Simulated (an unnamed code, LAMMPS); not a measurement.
# Amorphous 35La2O3-65GeO2 (mol %) (96 atoms): geometry optimisation, part 3 of 3

Aim: bring amorphous 35La2O3-65GeO2 (mol %) (96 atoms) to a nearby minimum of the energy and see what moves.

unnamed code; Kohn-Sham DFT, PBE, PAW (set soft_2), plane waves.

The cell: 18 La, 17 Ge and 61 O. The quench rate of 50 K/ps far exceeds what a furnace or splat quench reaches. The network of bonds at the start is that of the classical potential that made the cell. Sampling is at Γ alone, for a cell whose shortest periodic width is 12 Å. Spin–orbit coupling is left out.

So far. Step 4 (Relaxation): The relaxation changed the energy by -64.1 meV/atom, and atoms moved by 0.50 Å r.m.s., 1.3 Å at most.

**6. Single point at the relaxed geometry**

One more single point at the end of the walk gives the fuller output and checks the residual forces.

File input.yaml:

```yaml
crystal:
  lattice:
    - [11.70239, 0.0, 0.0]
    - [0.0, 11.70239, 0.0]
    - [0.0, 0.0, 11.70239]
  atoms:
    - { symbol: La, position: [0.47251, 0.62866, 0.70975] }
    - { symbol: La, position: [0.12559, 0.36166, 0.00359] }
    - { symbol: La, position: [0.43868, 0.45365, 0.09856] }
    - { symbol: La, position: [0.48552, 0.72713, 0.30973] }
    - { symbol: La, position: [0.3459, 0.09472, 0.06283] }
    - { symbol: La, position: [0.81469, 0.44241, 0.21703] }
    - { symbol: La, position: [0.73672, 0.18582, 0.50185] }
    - { symbol: La, position: [0.15461, 0.87939, 0.282] }
    - { symbol: La, position: [0.271, 0.74995, 0.02045] }
    - { symbol: La, position: [0.83045, 0.66316, 0.71703] }
    - { symbol: La, position: [0.15371, 0.5445, 0.26125] }
    - { symbol: La, position: [0.94994, 0.25273, 0.73843] }
    - { symbol: La, position: [0.97496, 0.64853, 0.018] }
    - { symbol: La, position: [0.23528, 0.32512, 0.60617] }
    - { symbol: La, position: [0.83222, 0.70172, 0.38884] }
    - { symbol: La, position: [0.97892, 0.93697, 0.58337] }
    - { symbol: La, position: [0.71782, 0.00575, 0.78172] }
    - { symbol: La, position: [0.65043, 0.11565, 0.19839] }
    - { symbol: Ge, position: [0.98528, 0.88782, 0.89185] }
    - { symbol: Ge, position: [0.90086, 0.99455, 0.27589] }
    - { symbol: Ge, position: [0.66346, 0.39592, 0.67338] }
    - { symbol: Ge, position: [0.40238, 0.04811, 0.73665] }
    - { symbol: Ge, position: [0.66003, 0.85525, 0.55169] }
    - { symbol: Ge, position: [0.12656, 0.53323, 0.79227] }
    - { symbol: Ge, position: [0.55237, 0.87141, 0.01714] }
    - { symbol: Ge, position: [0.76933, 0.82136, 0.09299] }
    - { symbol: Ge, position: [0.57389, 0.48845, 0.42802] }
    - { symbol: Ge, position: [0.79436, 0.28231, 0.96258] }
    - { symbol: Ge, position: [0.17006, 0.69127, 0.57066] }
    - { symbol: Ge, position: [0.44802, 0.26354, 0.3438] }
    - { symbol: Ge, position: [0.66702, 0.5341, 0.95648] }
    - { symbol: Ge, position: [0.30752, 0.8996, 0.52121] }
    - { symbol: Ge, position: [0.92415, 0.44153, 0.47671] }
    - { symbol: Ge, position: [0.16581, 0.09353, 0.8265] }
    - { symbol: Ge, position: [0.44561, 0.31545, 0.80104] }
    - { symbol: O, position: [0.75554, 0.26324, 0.10869] }
    - { symbol: O, position: [0.03651, 0.36906, 0.5488] }
    - { symbol: O, position: [0.3968, 0.99861, 0.59359] }
    - { symbol: O, position: [0.9428, 0.30489, 0.94234] }
    - { symbol: O, position: [0.79689, 0.33435, 0.64634] }
    - { symbol: O, position: [0.16612, 0.94387, 0.49223] }
    - { symbol: O, position: [0.88641, 0.86545, 0.77884] }
    - { symbol: O, position: [0.60485, 0.37755, 0.52812] }
    - { symbol: O, position: [0.27247, 0.92509, 0.12665] }
    - { symbol: O, position: [0.02864, 0.0289, 0.85095] }
    - { symbol: O, position: [0.99879, 0.48078, 0.12161] }
    - { symbol: O, position: [0.20291, 0.56832, 0.66153] }
    - { symbol: O, position: [0.29898, 0.77268, 0.61139] }
    - { symbol: O, position: [0.28212, 0.99438, 0.81986] }
    - { symbol: O, position: [0.59727, 0.77905, 0.66718] }
    - { symbol: O, position: [0.24824, 0.41021, 0.1467] }
    - { symbol: O, position: [0.52369, 0.02997, 0.81677] }
    - { symbol: O, position: [0.13322, 0.15923, 0.6943] }
    - { symbol: O, position: [0.37164, 0.63402, 0.17162] }
    - { symbol: O, position: [0.77735, 0.1631, 0.87329] }
    - { symbol: O, position: [0.13017, 0.38078, 0.78724] }
    - { symbol: O, position: [0.8316, 0.70351, 0.17131] }
    - { symbol: O, position: [0.10017, 0.79439, 0.90985] }
    - { symbol: O, position: [0.83298, 0.34568, 0.39837] }
    - { symbol: O, position: [0.94068, 0.88258, 0.37464] }
    - { symbol: O, position: [0.98424, 0.57698, 0.81136] }
    - { symbol: O, position: [0.52624, 0.00922, 0.07895] }
    - { symbol: O, position: [0.50002, 0.40987, 0.31424] }
    - { symbol: O, position: [0.77274, 0.63885, 0.92744] }
    - { symbol: O, position: [0.4224, 0.30423, 0.94807] }
    - { symbol: O, position: [0.43122, 0.21548, 0.19861] }
    - { symbol: O, position: [0.18094, 0.66688, 0.42346] }
    - { symbol: O, position: [0.63994, 0.81051, 0.40906] }
    - { symbol: O, position: [0.04077, 0.74912, 0.61601] }
    - { symbol: O, position: [0.36664, 0.19916, 0.72865] }
    - { symbol: O, position: [0.6504, 0.49607, 0.10319] }
    - { symbol: O, position: [0.12248, 0.7117, 0.16319] }
    - { symbol: O, position: [0.91305, 0.85282, 0.02262] }
    - { symbol: O, position: [0.48424, 0.59566, 0.48376] }
    - { symbol: O, position: [0.57454, 0.18197, 0.37283] }
    - { symbol: O, position: [0.68376, 0.55735, 0.34937] }
    - { symbol: O, position: [0.19234, 0.17242, 0.95168] }
    - { symbol: O, position: [0.36068, 0.86578, 0.38377] }
    [... 12 atom lines left out ...]
    - { symbol: O, position: [0.96318, 0.52847, 0.35169] }
    - { symbol: O, position: [0.52361, 0.5532, 0.90926] }
    - { symbol: O, position: [0.61031, 0.78989, 0.13683] }
    - { symbol: O, position: [0.81166, 0.10012, 0.33816] }
    - { symbol: O, position: [0.72875, 0.40352, 0.89525] }
    - { symbol: O, position: [0.78156, 0.94852, 0.18426] }
kpoints:
  mp_grid: { grid: [1, 1, 1] }
hamiltonian:
  xc: pbe
scf:
  occupations: { method: gaussian, width: 0.05 }
output:
  forces: true
  stress: true
  populations: true
  dos:
    method: { smearing: { sigma: 0.1 } }
    de: 0.1
    projected: { site_lists: { Ge: [Ge], La: [La], O: [O] } }
  eigenvalues: true
  write_density: true
  write_potential: true
  volumetric_format: npy
  elf: true
```

Started as:

```bash
$ dft run input.yaml --threads 8 --pin off --max-ram 15872MiB --backend cpu --events-out ev --progress --plain --runs-dir out
```

Numbers of over 12 decimals in the logs are rounded to 6 here.

The log of the run:

```text
La: projections on atomic orbitals take those of the free atom [Kr 4d10] 4f0 5s2 5p6 5d1 6s2, of charge +0.00 (hamiltonian.pseudopotentials.projection_atoms); the dataset's partial waves leave at most 1.9e-5 of an orbital's norm unspanned inside its sphere
[...]
Crystal: 96 atoms, lattice volume = 1602.595 Å³
Basis set: ecut = 420 eV, 31439 PW (Γ), exchange–correlation on 160×160×160 points (8 copies of the dense FFT grid, shifted against one another)
Bands: 497, of which v1, the nominal top of the filled ones, is band 401 counted from 1 (400 counted from 0)
Symmetry: 1 space group operations
[...]
k-points: 1
[...]
SCF iter   1: F=—  HF=-220216.516630 eV  |F-HF|=—  |Δ(HF+E_count)|=         —  Δρ=3.04e-3  dr2=1.64e-1  ethr=1.77e-3  ⟨swp⟩=5.0  Hψ=2000  notcnv=0
[...]
SCF iter  10: F=-220216.518918 eV  HF=-220216.518918 eV  |F-HF|=2.27e-8  |Δ(HF+E_count)|=   1.36e-7  Δρ=1.56e-6  dr2=5.00e-8  ethr=1.25e-11  ⟨swp⟩=17.0  Hψ=4160  notcnv=0
SCF 1 converged in 10 iterations: F = -220216.518918 eV  dr2 = 5.00e-8
[...]
WARN: The input density's exchange-correlation potential varies sharply where the density is thin. Do not read a vacuum level from v_tot or v_xc, or from such a field of the output density. On a cell that repeats whose density bears no net charge and no dipole along the vacuum's axis use v_es (v_loc + v_h of the components); [...]
SCF converged after 10 iterations
Free energy (F): -220216.518918 eV
[...]
Internal energy: -220216.518918 eV  (E = F + TS)
E sigma→0 (E₀):  -220216.518918 eV
Fermi energy:    7.511597 eV
[...]
--- Forces (eV/Å), atoms counted from 1 ---
  atom   1  La    -0.00107555    -0.00048361     0.00240335
  atom   2  La     0.00128039     0.00567872     0.00447395
  atom   3  La    -0.00117432    -0.00067582    -0.00031557
  atom   4  La    -0.00397029    -0.00228730    -0.01208036
  atom   5  La     0.00303377    -0.00012492     0.00011401
  atom   6  La    -0.00045328     0.00152861    -0.00023889
  atom   7  La    -0.00009608     0.00367820    -0.00545919
  atom   8  La     0.00249236     0.00108509    -0.00121965
  atom   9  La     0.00492383    -0.01083523     0.00416460
  atom  10  La    -0.00158853     0.00234737     0.00445739
  atom  11  La    -0.00377787     0.00304362    -0.00722676
  atom  12  La    -0.00067113     0.00718064     0.00280794
  atom  13  La    -0.01033525    -0.00561200     0.00454440
  atom  14  La     0.00116637     0.00304480     0.00014604
[...]
atom  95  O      0.00615842    -0.00373953     0.00002091
  atom  96  O     -0.00094296    -0.00208412    -0.00287775
  max |Σ_I F_I| component: 6.65e-5 eV/Å
--- Stress (GPa, compression-positive) ---
       -0.545381      -0.259455       0.442324
       -0.259455      -0.378512       0.724423
        0.442324       0.724423      -1.291346
  P = ⅓ Tr σ = -0.7384 GPa (-7.384 kbar)
--- Band table (eV) ---
[...]
--- Löwdin populations: 96 sites ---
  site symbol       q [e]
     0     La      9.7745
     1     La      9.9864
     2     La      9.9010
[...]
95      O      6.6967
  spilling = 0.003950 (of n_electrons = 802.000000)
```

Elapsed: 19 s, on 8 threads of Arm Neoverse V2, shared host; peak memory 2.5 GiB.

The program notes that the exchange-correlation potential is rough where the density is thin.

Read from the output:

| Property | Result |
| --- | --- |
| free energy | -220216.5189 eV |
| free energy per atom | -2293.9221 eV/atom |
| SCF cycles | 10 |
| pressure | -0.7384 GPa |
| r.m.s. force component | 0.00413 eV/Å |
| longest force | 0.02248 eV/Å |
| Fermi energy | 7.512 eV |
| gap (highest filled to lowest empty level) | 3.211 eV |
| spilling of the projection | 0.00395 |

Löwdin charges by element and coordination (they lack the spilled electrons, 0.033 e an atom on average):

```tsv
element	coordination	atoms	mean charge (e)	spread	least	most
Ge	all	17	1.46	0.0198	1.43	1.51
Ge	4	16	1.46	0.0205	1.43	1.51
Ge	5	1	1.46	0	1.46	1.46
La	all	18	1.10	0.0613	0.981	1.23
La	6	7	1.09	0.0593	1.01	1.17
La	7	8	1.12	0.0515	1.07	1.23
La	8	3	1.04	0.0495	0.981	1.10
O	all	61	-0.680	0.0442	-0.753	-0.553
O	2	7	-0.713	0.0201	-0.753	-0.686
O	3	39	-0.683	0.0397	-0.740	-0.559
O	4	15	-0.655	0.0502	-0.72	-0.553
```

Density of states as counts of states in windows of 0.5 eV (from the Fermi level), total and the larger projections:

```tsv
from (eV)	to (eV)	total	O p	La f	La d
-10	-9.5	4.1	2.2	0.0	0.0
-9.5	-9	5.0	2.7	0.0	0.1
-9	-8.5	4.7	2.5	0.0	0.1
-8.5	-8	5.7	3.1	0.0	0.1
-8	-7.5	7.3	3.8	0.0	0.2
-7.5	-7	7.0	3.8	0.0	0.2
-7	-6.5	2.0	1.4	0.0	0.1
-6.5	-6	9.2	6.4	0.0	0.4
-6	-5.5	16.8	11.8	0.1	0.9
-5.5	-5	24.8	17.9	0.2	1.6
-5	-4.5	28.3	21.1	0.2	1.7
-4.5	-4	19.0	15.1	0.1	1.2
-4	-3.5	34.5	28.8	0.3	3.0
-3.5	-3	54.5	46.5	0.6	4.6
-3	-2.5	56.0	49.4	1.0	3.2
-2.5	-2	60.5	54.9	1.3	2.1
-2	-1.5	26.5	24.1	0.7	0.7
-1.5	-1	0.1	0.1	0.0	0.0
-1	1	0.0	0.0	0.0	0.0
1	1.5	0.2	0.0	0.0	0.0
1.5	2	1.8	0.3	0.1	0.1
2	2.5	4.4	0.6	2.0	0.4
2.5	3	66.3	2.2	54.3	4.4
```

Between -26 and -10 eV lie 400 more states.

The stored curve holds about 766 of the 802 electrons; the rest, give or take the few that broadening carries across the Fermi level, lie in deeper levels below its range.

The levels nearest the highest filled one (over half full), pooled over k-points and spins:

```tsv
level less the highest filled one (eV)	occupation
-0.232	2
-0.161	2
-0.135	2
-0.0976	2
-0.0393	2
0	2
3.21	0
4.03	0
4.10	0
4.16	0
4.18	0
4.22	0
```

Mean Löwdin charges: Ge +1.46, La +1.10, O -0.68 e (they miss 0.40 % of the electrons, so they add up to more than the cell's charge). The largest share in the top eV of filled states is O p (91 % of the projected weight), and in the lowest eV of empty states La f (56 % of the projected weight).

A closer look about O90, which has 2 bonded neighbours where the commonest count for O is 3: 15 atoms, nearest first, numbered in the order of the input, with positions taken from that point.

```tsv
atom	x	y	z	distance (Å)	bonds	Löwdin charge (e)
O90	0.00	0.00	0.00	0.00	2	-0.69
Ge25	1.27	0.73	0.90	1.72	4	1.46
La9	-2.02	-0.70	0.94	2.33	6	1.03
O62	0.97	2.34	1.62	3.01	3	-0.64
O93	1.95	-0.23	2.30	3.03	3	-0.72
O79	2.95	0.86	0.24	3.08	3	-0.69
O52	0.94	2.58	-1.44	3.10	2	-0.69
O92	0.94	-3.00	-0.36	3.16	3	-0.72
O49	-1.89	2.16	-1.41	3.20	3	-0.72
O44	-2.00	1.35	2.18	3.26	3	-0.57
La1	0.34	-2.12	-2.70	3.44	7	1.23
O54	-0.84	-2.05	2.71	3.50	4	-0.63
O50	1.80	-0.36	-3.19	3.68	4	-0.70
Ge22	-0.48	2.79	-2.38	3.70	4	1.51
La5	-1.14	3.34	1.44	3.81	6	1.14
```

The column of bonds counts only the pairs O-La within 3.33 Å, O-Ge within 2.27 Å; other neighbours, such as metal atoms beside each other in a compound, aren't counted, and periodic images can show an atom twice.

**7. Outcome**

```yaml
energy_change_in_the_relaxation: -64.15 meV/atom
r_m_s_displacement: 0.4964 Å
largest_displacement: 1.282 Å
free_energy_per_atom: -2293.9221 eV/atom
pressure: -0.7384 GPa
r_m_s_force_component: 0.00413 eV/Å
spacing_of_highest_filled_and_lowest_empty_level: 3.211 eV
wall_time_of_the_3_dft_runs: 3.4 min
```

**Reading.** Relaxation lowers the energy by 64.1 meV/atom and moves atoms by 0.50 Å r.m.s.; the r.m.s. force component goes from 0.70 to 0.0041 eV/Å. By the final cutoffs 6 of 181 bonded pairs parted and 16 joined. From the first step to the last the energy fell by 6.158 eV, and the largest move was 1.28 Å (O74, with 1 other atom within 2 % of it). The O-La bonds change most in mean length: from 2.521 Å (spread 0.214) to 2.552 Å (spread 0.222), and their number from 110 to 122. By these cutoffs 94 % of Ge atoms have 4, 44 % of La atoms have 7 and 64 % of O atoms have 3 bonded neighbours. Counting bonds to Ge alone, not to La, 23 % of the oxygens join two of these atoms and 67 % one; 10 % join none. The highest filled and lowest empty levels differ by 3.21 eV (at Γ alone); a semilocal functional tends to put such gaps too low. In a disordered cell it changes from sample to sample, and tail or defect levels can set it.

Caveats: The network of bonds at the start is that of the classical potential that made the cell; in DFT 6 of its 181 bonded pairs passed out of the cutoffs and 16 came within them.

[Logs are printed without paths, hosts, clocks, repeated set-up lines and the standing remarks that a program may print on its own settings, such as how far it seeks lower states.]

[Hosts, paths, dates, database ids (printed as entryN), source tags and the programs' standing remarks are cut or masked in the printed files.]
